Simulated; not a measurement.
# NO on Pt(111), fcc start, 2x2 cell: photoemission fingerprints, part 2 of 5

Wanted: core-level shifts and unfolded surface bands for NO on Pt(111), fcc start, 2x2 cell.

DFT, PBE, plane-wave PAW, scalar-relativistic; PAW set soft_1 (the session's first sound run).

So far, work function, upper face (eV): step 2 (the clean face) 5.68; step 3 (spin polarised, 18 atoms) 5.98.

### Step 4. Layer-resolved bands, DOS and potential

The main run: bands along the zone's path, each state's share in the top and middle regions, the DOS and the planar potential. The cell holds 4 small cells, so the bands are unfolded.

input.yaml reads:

```yaml
crystal:
  lattice:
    - [5.6144278426, 0.0, 0.0]
    - [2.8072139213, 4.8622371394, 0.0]
    - [0.0, 0.0, 24.206241706]
  atoms:
    - { symbol: O, position: [0.166783977, 0.1666629853, 0.6996782865], spin: 1.0 }
    - { symbol: "N", position: [0.1667491073, 0.1666640351, 0.6499910839], spin: 1.0 }
    - { symbol: Pt, position: [-0.0036931222, -0.0037219905, 0.5978658938] }
    - { symbol: Pt, position: [0.5075125222, -0.0037428774, 0.5978741157] }
    - { symbol: Pt, position: [-0.0037034234, 0.5074624751, 0.5978703754] }
    - { symbol: Pt, position: [0.5000261484, 0.4999995049, 0.5907246704] }
    - { symbol: Pt, position: [0.8351119115, 0.3324845628, 0.4981984436] }
    - { symbol: Pt, position: [0.332526649, 0.3324448649, 0.4982033666] }
    - { symbol: Pt, position: [0.8334363379, 0.8333327608, 0.5022216293] }
    - { symbol: Pt, position: [0.3325464359, 0.8350699515, 0.4982009097] }
    - { symbol: Pt, position: [0.166666667, 0.166666667, 0.404527092] }
    - { symbol: Pt, position: [0.666666667, 0.166666667, 0.404527092] }
    - { symbol: Pt, position: [0.166666667, 0.666666667, 0.404527092] }
    - { symbol: Pt, position: [0.666666667, 0.666666667, 0.404527092] }
    - { symbol: Pt, position: [0.0, 0.0, 0.309837442] }
    - { symbol: Pt, position: [0.5, 0.0, 0.309837442] }
    - { symbol: Pt, position: [0.0, 0.5, 0.309837442] }
    - { symbol: Pt, position: [0.5, 0.5, 0.309837442] }
magnetization:
  spin_polarized: true
kpoints:
  mp_grid: { grid: [12, 12, 1] }
scf:
  occupations: { method: fermi_dirac, width: 0.05 }
  n_extra_bands: 19
hamiltonian:
  xc: pbe
  pseudopotentials: { kind: paw, paw: { folder: soft_1 } }
output:
  forces: true
  write_potential: true
  volumetric_format: []
  dos:
    projected:
      site_lists:
        adsorbate: [0, 1]
        layer_1: [2, 3, 4, 5]
        layer_2: [6, 7, 8, 9]
        layer_3: [10, 11, 12, 13]
        other_layers: [14, 15, 16, 17]
    de: 0.05
    e_range: [-30, 12]
    method: { smearing: { sigma: 0.15, scheme: gaussian } }
  eigenstates:
    kpoints:
      - [0.33333333, -0.33333333, 0.0]
      - [0.25, -0.375, 0.0]
      - [0.16666667, -0.41666667, 0.0]
      - [0.08333333, -0.45833333, 0.0]
      - [0.0, 0.5, 0.0]
      - [-0.08333333, 0.45833333, 0.0]
      # [... 29 more points ...]
      - [0.25, 0.5, 0.0]
      - [0.29166667, -0.41666667, 0.0]
    e_range: [-8.0, 4.0]
    unfold:
      supercell_matrix: [[2, 0, 0], [0, 2, 0], [0, 0, 1]]
      layers:
        axis: 3
        edges: [0.144591, 0.427945, 0.428045, 0.569962, 0.570062, 0.864923]
efield:
  axis: 3
  dipole_correction: true
```

Launch:

```console
dft run input.yaml --threads 8 --pin off --max-ram 40960MiB --backend cuda --events-out ev --progress --plain --runs-dir out
```

Numbers of over 12 decimals in the logs are rounded to 6 here.

The program printed:

```text
[...]
Crystal: 18 atoms, lattice volume = 660.798 Å³
Basis set: ecut = 420 eV, 12957 PW (Γ), exchange–correlation on 80×80×324 points (8 copies of the dense FFT grid, shifted against one another)
Bands: 169, of which v1, the nominal top of the filled ones, is band 150 counted from 1 (149 counted from 0)
Symmetry: 1 space group operations
k-points: 74 of 144 (time reversal used)
[...]
Starting moments: Σ|m| = 2 μB on 2 of 18 sites
[...]
SCF iter   1: F=—  HF=-201340.780021 eV  |F-HF|=—  |Δ(HF+E_count)|=         —  Δρ=3.14e-2 (↑3.03e-2 ↓3.14e-2)  dr2=2.45e1  dr2_m=1.32e0  M=0.075 μB ∫|m|=0.221 μB  β_m=0.31  ethr=3.10e-3  p=-0.000 e·Å  D=-1.43e-8 V/Å  ΔV_dip=0.00 eV  dr2_dipole=3.02e0  V_vac-E_F(+/−)=4.68/4.68 eV  ⟨swp⟩=7.4  Hψ=98291  notcnv=0  defer=86
[...]
SCF iter   2: F=—  HF=-201338.957548 eV  |F-HF|=—  |Δ(HF+E_count)|=    1.82e0  Δρ=1.78e-2 (↑1.77e-2 ↓1.78e-2)  dr2=8.16e0  dr2_m=6.72e-1  M=0.048 μB ∫|m|=0.181 μB  β_m=0.44  ethr=3.10e-3  p=0.006 e·Å  D=1.78e-3 V/Å  ΔV_dip=-0.04 eV  dr2_dipole=1.57e0  V_vac-E_F(+/−)=4.99/5.03 eV  ⟨swp⟩=2.0  Hψ=44481  notcnv=0  defer=658
[...]
SCF 1 converged in 16 iterations: F = -201340.250783 eV  dr2 = 9.07e-10
[...]
SCF converged after 16 iterations
[...]
```

It took 31 s on 1 × NVIDIA GB200 with 8 threads of Arm Neoverse V2, shared host; peak memory 6.6 GiB.

This step gave:

```yaml
free_energy: -201340.2508 eV
energy_at_zero_smearing: -201340.1327 eV
smearing_term_ts: 0.2362 eV
fermi_energy: 5.113 eV
share_of_occupied_states_in_no_projected_shell: 0.0131 of the occupied states in the window
dos_at_the_fermi_level: 28.89 states/eV/cell
work_function_upper_face: 5.986 eV
work_function_lower_face: 5.687 eV
```

A(k,E), total, spin up over k along the path and E. Zero: Fermi level.

Ten even steps from '0' (0.0 eV⁻¹) to '9' (10.5 eV⁻¹), each cell a mean:
```
001000000000000000000000011000
000000000000000000000002210000
000100000000000000000011110000
000100000000000000000011100000
000110000010000000000010000000
000011000000000000000111100000
001111110011110000111355321000
332223312223332222224643443333
221112432223333222245222223222
112222333344444333443311232221
332222233343333434422111112223
111122345311111245332222212321
334433334555555554432211222233
333233334579998644333222223333
222333333443234432221222221122
555433343100000122211000012345
433333310000000001111111113344
233321121000000002233222232332
000011101200000121112222233000
000001010022112101102233210000
000000100100110010010000000000
000000010011011001000000000000
```
Columns: k along the path (Å⁻¹) from 0 to 3.53; rows upwards: E (eV) from -7.7 to 3.7.

A(k,E), total, spin dn over k along the path and E. Zero: Fermi level.

Ten even steps from '0' (0.0 eV⁻¹) to '9' (10.5 eV⁻¹), each cell a mean:
```
001000000000000000000000011000
000000000000000000000002210000
000100000000000000000011110000
000100000000000000000011100000
000110000010000000000010000000
000011000000000000000111100000
001111110011110000111355321000
332223312223332222224643443333
221112432223333222245222223222
112222333344444333443311232221
332222233343333434422111112223
111122345311111245332222212321
334433334555555554432211222233
333233334579998644333222223333
222333333443234432221222221122
555433343100000122211000012345
433333310000000001111111113344
233321121000000002233222232332
000011101200000121112222233000
000001010022112101102233210000
000000100100110010010000000000
000000010011011001000000000000
```
Columns: k along the path (Å⁻¹) from 0 to 3.53; rows upwards: E (eV) from -7.7 to 3.7.

A(k,E), top over k along the path and E. Zero: Fermi level.

Values in eV⁻¹, 12 rows by 16 columns, each cell a mean:
```
0.39 0.35 0.32 0.36 0.25 0.22 0.08 0.11 0.36 0.20 0.37 0.21 0.37 0.55 0.39 0.34
0.54 0.54 0.47 0.51 0.63 0.49 0.27 0.40 0.45 0.44 0.38 0.53 0.81 0.69 0.71 0.65
0.45 0.84 0.87 0.35 0.35 0.53 0.63 0.63 0.52 0.56 0.50 0.73 0.80 0.74 0.39 0.34
0.40 0.49 0.90 0.77 0.59 0.63 0.73 0.65 0.56 0.53 0.70 1.46 2.05 1.04 0.53 0.41
1.46 1.08 1.18 1.62 1.07 1.18 1.61 1.41 1.12 1.04 1.94 2.09 1.50 1.68 1.57 1.51
1.37 1.52 1.46 1.68 1.98 2.08 2.01 2.09 1.92 2.32 1.99 1.31 0.95 1.49 1.36 1.34
1.14 1.29 1.32 1.68 2.35 1.80 1.11 1.30 2.27 2.19 1.80 1.32 1.31 1.23 1.61 1.24
2.75 2.42 2.21 1.81 2.12 2.96 3.54 3.41 2.54 1.93 1.43 1.06 0.89 0.95 1.54 2.60
1.25 1.41 1.64 1.74 1.00 0.57 0.42 0.45 0.69 0.89 0.73 0.72 0.75 0.86 1.32 1.30
0.60 0.70 0.66 0.68 0.85 0.33 0.26 0.27 0.53 1.02 1.21 1.34 1.38 1.40 0.97 0.60
0.13 0.11 0.18 0.26 0.34 0.82 0.82 0.84 0.63 0.29 0.33 0.42 0.45 0.37 0.17 0.13
0.12 0.15 0.15 0.14 0.17 0.21 0.20 0.21 0.22 0.17 0.17 0.15 0.13 0.15 0.14 0.11
```
Columns: k along the path (Å⁻¹) from 0 to 3.53; rows upwards: E (eV) from -7.7 to 3.7.

A(k,E), middle over k along the path and E. Zero: Fermi level.

Ten even steps from '0' (0.0 eV⁻¹) to '9' (7.5 eV⁻¹), each cell a mean:
```
001000000000000000000000012000
000000000000000000000001210000
000000000000000000000001010000
000100000000000000000010100000
000010000000000000000010000000
000010000000000000000100000000
001111100000000000011234211000
332223211112221111113543433333
211111321122222211234211123222
011111232233333222342211111110
432222222233333322311011111124
011111233200000134211222111110
001122234432223453332221232100
222111223479998533234322223322
212332212454334542322222221112
555322344200000122211000012345
543345410000000001210111112355
345532121000000001233211123443
000122101100000110122233344100
000001010011111001113344310000
000000100100000010110000000000
000000010011111001100000000000
```
Columns: k along the path (Å⁻¹) from 0 to 3.53; rows upwards: E (eV) from -7.7 to 3.7.

A(k,E), bottom over k along the path and E. Zero: Fermi level.

Ten even steps from '_' (0.0 eV⁻¹) to '@' (8.5 eV⁻¹), each cell a mean:
```
____..______________________________________..__..::::______
____....______________________________________::--..________
______..____________________________________..::....________
______....________..________________________..__..__________
________::__________..______....____________..______________
________....__________..__....__________..........__________
____..::::::....____....::::______......::++##**++::..______
++==--::::====::------==++++------------**##++==++**++++++++
::::......::====::::--==--------::::--****--::::------::::::
..::----------==--==++======++==--==++++----....::--::::::..
==--::::::::::--++++==::::::--========::::..........--::::--
....::::::::--++++==..______..::++++====::::::::::..::==--..
####****==------==**%%%%%%%%%%##**++++--::::....::--::--++##
::::::::========++**%%@@@@@@%%**++==----==::::::::::------::
::::----======----====--::::--==--::::::..::::::::::....::::
**++++==----====--..__________..::::::......______..::====**
----------====..__________________................::--====--
::::------....::..________________::----==----------::--::::
________......__::::__________..::....::::::::::::----______
__________..__....__--::....--::__......::::----::..________
____________..____..__..::::__....____..____________________
______________..____..........____..________________________
```
Columns: k along the path (Å⁻¹) from 0 to 3.53; rows upwards: E (eV) from -7.7 to 3.7.

Peaks of A(k,E) at the labelled points: for each region the eleven nearest the zero at most, each over 6 % of that point's highest, less those above the energy where the solved bands run out; weight and spread sum the levels within three half widths or 0.3 eV, so near peaks share levels. Peaks of the spectral function, the first 40 of 128 rows:

```
point  weight on  E (eV)  A (1/eV)  weight near the peak  rms spread of levels (eV)
    K      total   -3.38     8.923                 6.222                      0.185
    K      total   -3.14     8.196                 3.311                      0.111
    K      total   -2.78     16.14                 4.484                      0.045
    K      total   -1.86     13.16                 4.363                      0.115
    K      total   -1.52     9.409                 2.665                      0.067
    K      total   -0.88     6.924                  2.32                      0.126
    K      total   -0.64     4.512                 5.674                      0.228
    K      total   -0.34     16.91                 6.057                        0.1
    K      total    0.46     1.898                   0.5                      0.061
    K      total    1.34     1.239                 0.268                          0
    K      total    1.94     2.848                 0.711                      0.013
    K        top   -2.78     1.635                 0.425                      0.087
    K        top   -2.24     1.268                 0.406                      0.099
    K        top   -2.04     1.227                 1.111                      0.177
    K        top   -1.82     3.063                 1.129                      0.153
    K        top   -1.54     1.504                 1.119                      0.182
    K        top   -1.34     1.008                 0.527                      0.166
    K        top   -0.88     3.413                 1.164                      0.115
    K        top   -0.36     2.018                 0.672                      0.125
    K        top    0.48     0.924                 0.314                      0.072
    K        top    1.34     0.863                 0.197                          0
    K        top    1.94     2.637                 0.672                      0.013
    K     middle   -5.16     9.338                 3.259                       0.06
    K     middle    -4.6     5.242                 1.809                      0.128
    K     middle   -4.22     5.929                 2.019                      0.091
    K     middle   -3.58     2.985                 1.338                      0.123
    K     middle   -3.38     2.988                 1.431                      0.137
    K     middle   -1.86     6.488                 1.942                      0.074
    K     middle   -1.56      1.85                 1.162                      0.145
    K     middle   -0.86     2.015                 0.626                      0.119
    K     middle   -0.36     5.906                     2                      0.095
    K     middle    0.46     0.728                 0.168                      0.034
    K     bottom   -5.16     6.392                 2.192                      0.062
    K     bottom   -4.58     7.445                 3.555                      0.147
    K     bottom   -4.28     7.552                  3.48                      0.153
    K     bottom    -3.6      4.71                 1.836                      0.117
    K     bottom   -3.38     3.589                 1.803                      0.109
    K     bottom   -2.78     14.01                 3.951                      0.032
    K     bottom   -1.88     4.116                 1.475                       0.14
    K     bottom   -1.52     6.203                 1.792                      0.045
```

The DOS has structure finer than the step of the table below, so its rows give means over 1 eV, whole bins alone (the curve runs from -26.8 to 5.12 eV). Peaks (eV: height): total -3.2: 37.5, -2.1: 28.6, -1.2: 30.3, -0.1: 30.8; Pt 5d -3.2: 34.6, -2.1: 26.5, -1.2: 27.9, -0.1: 29.2; Pt 6s -6.2: 4.34, 1.9: 2.49, 2.7: 2.77, 3.4: 2.53; O 2p -24.9: 0.699, -8.0: 3.44, -3.0: 0.913, 1.2: 0.627; N 2p -24.9: 0.825, -13.8: 1.42, -8.0: 5.84, 1.2: 0.861.

* holds the states left over by the projection beside any projected weight of its own. The DOS by E, zero at the Fermi level; means over each step; 7 of 8 lines; values in states/eV/cell:

```
E (eV)    total    Pt 5d    Pt 6s     O 2p    N 2p   Pt 6p*     O 2s
   -26        0        0        0        0       0        0        0
   -25     1.99   0.0183   0.0255    0.206   0.243  0.00101    0.920
   -24  0.00807   7.4e-5   1.0e-4   8.4e-4  9.9e-4   4.1e-6  0.00373
   -23        0        0        0        0       0        0        0
   -22        0        0        0        0       0        0        0
   -21        0        0        0        0       0        0        0
   -20        0        0        0        0       0        0        0
   -19        0        0        0        0       0        0        0
   -18        0        0        0        0       0        0        0
   -17        0        0        0        0       0        0        0
   -16        0        0        0        0       0        0        0
   -15        0        0        0        0       0        0        0
   -14     1.93    0.208    0.152   0.0881   0.418   0.0126    0.345
   -13   0.0682  0.00727  0.00521  0.00315  0.0147   4.7e-4   0.0123
   -12        0        0        0        0       0        0        0
   -11        0        0        0        0       0        0        0
   -10   3.9e-4        0   3.7e-4   7.4e-6       0   2.6e-6   4.4e-6
    -9    0.888   0.0264    0.675   0.0883  0.0465  0.00880   0.0408
    -8     6.98    0.848     1.53     1.80    2.31   0.0889    0.396
    -7     3.64     1.12     2.35   0.0480  0.0489   0.0572  0.00646
    -6     15.4     11.4     3.64    0.120  0.0666    0.145  0.00398
    -5     20.2     17.9     1.69    0.217  0.0709    0.259  0.00403
    -4     23.1     21.6    0.894    0.165  0.0233    0.370  0.00117
    -3     32.0     29.2     1.44    0.687  0.0207    0.606   5.5e-4
    -2     23.9     21.9     1.02    0.406  0.0537    0.456   5.2e-4
    -1     26.0     24.0     1.02    0.414   0.137    0.449   5.2e-4
     0     23.8     22.0     1.10    0.226   0.153    0.345   3.8e-4
     1     6.96     3.70     1.65    0.389   0.505    0.670   6.2e-4
     2     5.92     2.04     1.89    0.281   0.475     1.16   8.7e-4
     3     5.44     1.20     2.13   0.0829   0.168     1.81   6.5e-4
     4     4.53    0.614     1.70   0.0312  0.0699     2.07   6.4e-4
```

This run's widths, added to any smearing of the DOS itself: Gaussian 0.3 eV, Lorentzian 0.2 eV. Intensity against binding energy, zero at the Fermi level; values in % of the maximum within 13 eV:

```
binding energy (eV)  21.2 eV  100 eV  250 eV  1486.7 eV  8047.8 eV
                 -1     2.22    1.90   0.587       2.27       2.30
                  0     40.4    32.1    8.92       43.4       44.3
                  1     75.0    66.4    19.3       75.4       75.5
                  2     74.5    66.8    18.5       74.8       74.5
                  3     96.5    86.7    27.1       96.7       97.3
                  4     65.3    55.3    13.6       68.1       67.6
                  5     53.7    46.3    14.5       55.3       56.1
                  6     32.8    26.2    11.1       35.6       39.8
                  7     7.39    7.67    6.83       5.90       8.56
                  8     72.0    96.2    92.0       7.64       7.87
                  9     3.72    5.81    7.13       1.27       2.09
                 10    0.880    1.16    1.11      0.450      0.493
                 11    0.479   0.683   0.696      0.312      0.325
                 12        -   0.691   0.925      0.258      0.254
                 13        -    2.48    4.58      0.419      0.323
                 14        -    24.1    47.3       2.79       1.69
                 15        -   0.814    1.41      0.188      0.161
                 16        -   0.331   0.492      0.119      0.113
                 17        -   0.213   0.286     0.0939     0.0914
                 18        -   0.166   0.214     0.0791     0.0775
                 19        -   0.145   0.193     0.0691     0.0674
                 20        -   0.142   0.204     0.0622     0.0597
                 21        -   0.160   0.259     0.0585     0.0543
                 22        -   0.221   0.409     0.0600     0.0516
                 23        -   0.438   0.906     0.0772     0.0558
                 24        -    2.13    4.71      0.238      0.119
                 25        -    45.4     102       4.44       1.83
                 26        -    1.02    2.24      0.125     0.0692
```

(Continued in part 3 of 5.)

[Logs are printed without paths, hosts, clocks, repeated set-up lines and the standing remarks that a program may print on its own settings, such as how far it seeks lower states.]

[Hosts, paths, dates, database ids (printed as entryN), source tags and the programs' standing remarks are cut or masked in the printed files.]

[Maps of the electrostatic potential energy from the program leave out the sawtooth potential of an applied field or a dipole correction, so their vacuum need not be flat; work functions include it.]
